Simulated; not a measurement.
# Gate voltage at the highest density: H-CC-Cl chair monolayer

A layer charged from two gates alike needs a voltage that grows with the carrier density; the slope is e over the total capacitance.

Set-up. Plane waves with PAW datasets (the program's set soft_2), PBE-D3(BJ); isolated slab, charged sheets 4.5 Å from the outer atoms behind model barriers, atoms held, Fermi-Dirac smearing of 0.02585 eV. The voltage is that of the gates (their mean) against the layer's Fermi level, from the uncharged case, which has a gap of 0.83 eV.

| run | added electrons (10¹³ per cm²) | gate voltage (V) |
| --- | --- | --- |
| run 1 | 1.00 | 0.66 |
| run 2 | 2.00 | 0.93 |
| run 3 | 4.00 | 1.46 |
| run 4 | 7.00 | 2.21 |
| run 5 | 11.00 | ? |

Q: Estimate the withheld value from the rows shown.

A least-squares line through the 4 rows shown has slope 0.2581 and intercept 0.4117; no row lies more than 0.02 V off it. The capacitance is 1.602/0.2581 = 6.21 µF/cm², against 3.94 µF/cm² for plates 4.5 Å apart in vacuum on both sides; it is the larger, as where the added charge has its centre outside the outer atoms (not examined here). The intercept is mostly the shift of the Fermi level from inside the gap to the band edge. At 11.00 it gives 0.2581 × 11.00 + 0.4117 = 3.25 V, beyond the rows fitted. Rounding and scatter of the rows alone allow about ±0.040 V there.

The run itself gives 3.17 V: a miss of −0.08 V, or 2.5 % of the value. The capacitance rises a little towards the highest density.

**Limits.** The gates are model sheets, not atoms, and low densities sample few k-points.

Wall times in the study that this comes from, which may hold more runs than are used here (PBE-D3(BJ), HC2Cl, 4 atoms, cutoff 420 eV), all on 4 threads of Arm Neoverse V1, shared host:

| run | charge | k-mesh | wall time |
| --- | --- | --- | --- |
| cell relaxation | 0 | 18×18×1 | 36 s |
| SCF, bands and DOS | 0 | 66×66×1 | 46 s |
| SCF | -0.00654 | 66×66×1 | 51 s |
| SCF | -0.01308 | 66×66×1 | 52 s |
| SCF | -0.02616 | 66×66×1 | 54 s |
| SCF | -0.045782 | 66×66×1 | 54 s |
| SCF | -0.071942 | 66×66×1 | 54 s |
| SCF, bands and DOS | +0.01308 | 66×66×1 | 53 s |
| SCF, bands and DOS | +0.03924 | 66×66×1 | 51 s |
| relaxation of atoms | +0.03924 | 24×24×1 | 16 s |
| relaxation of atoms | +0.01308 | 24×24×1 | 16 s |
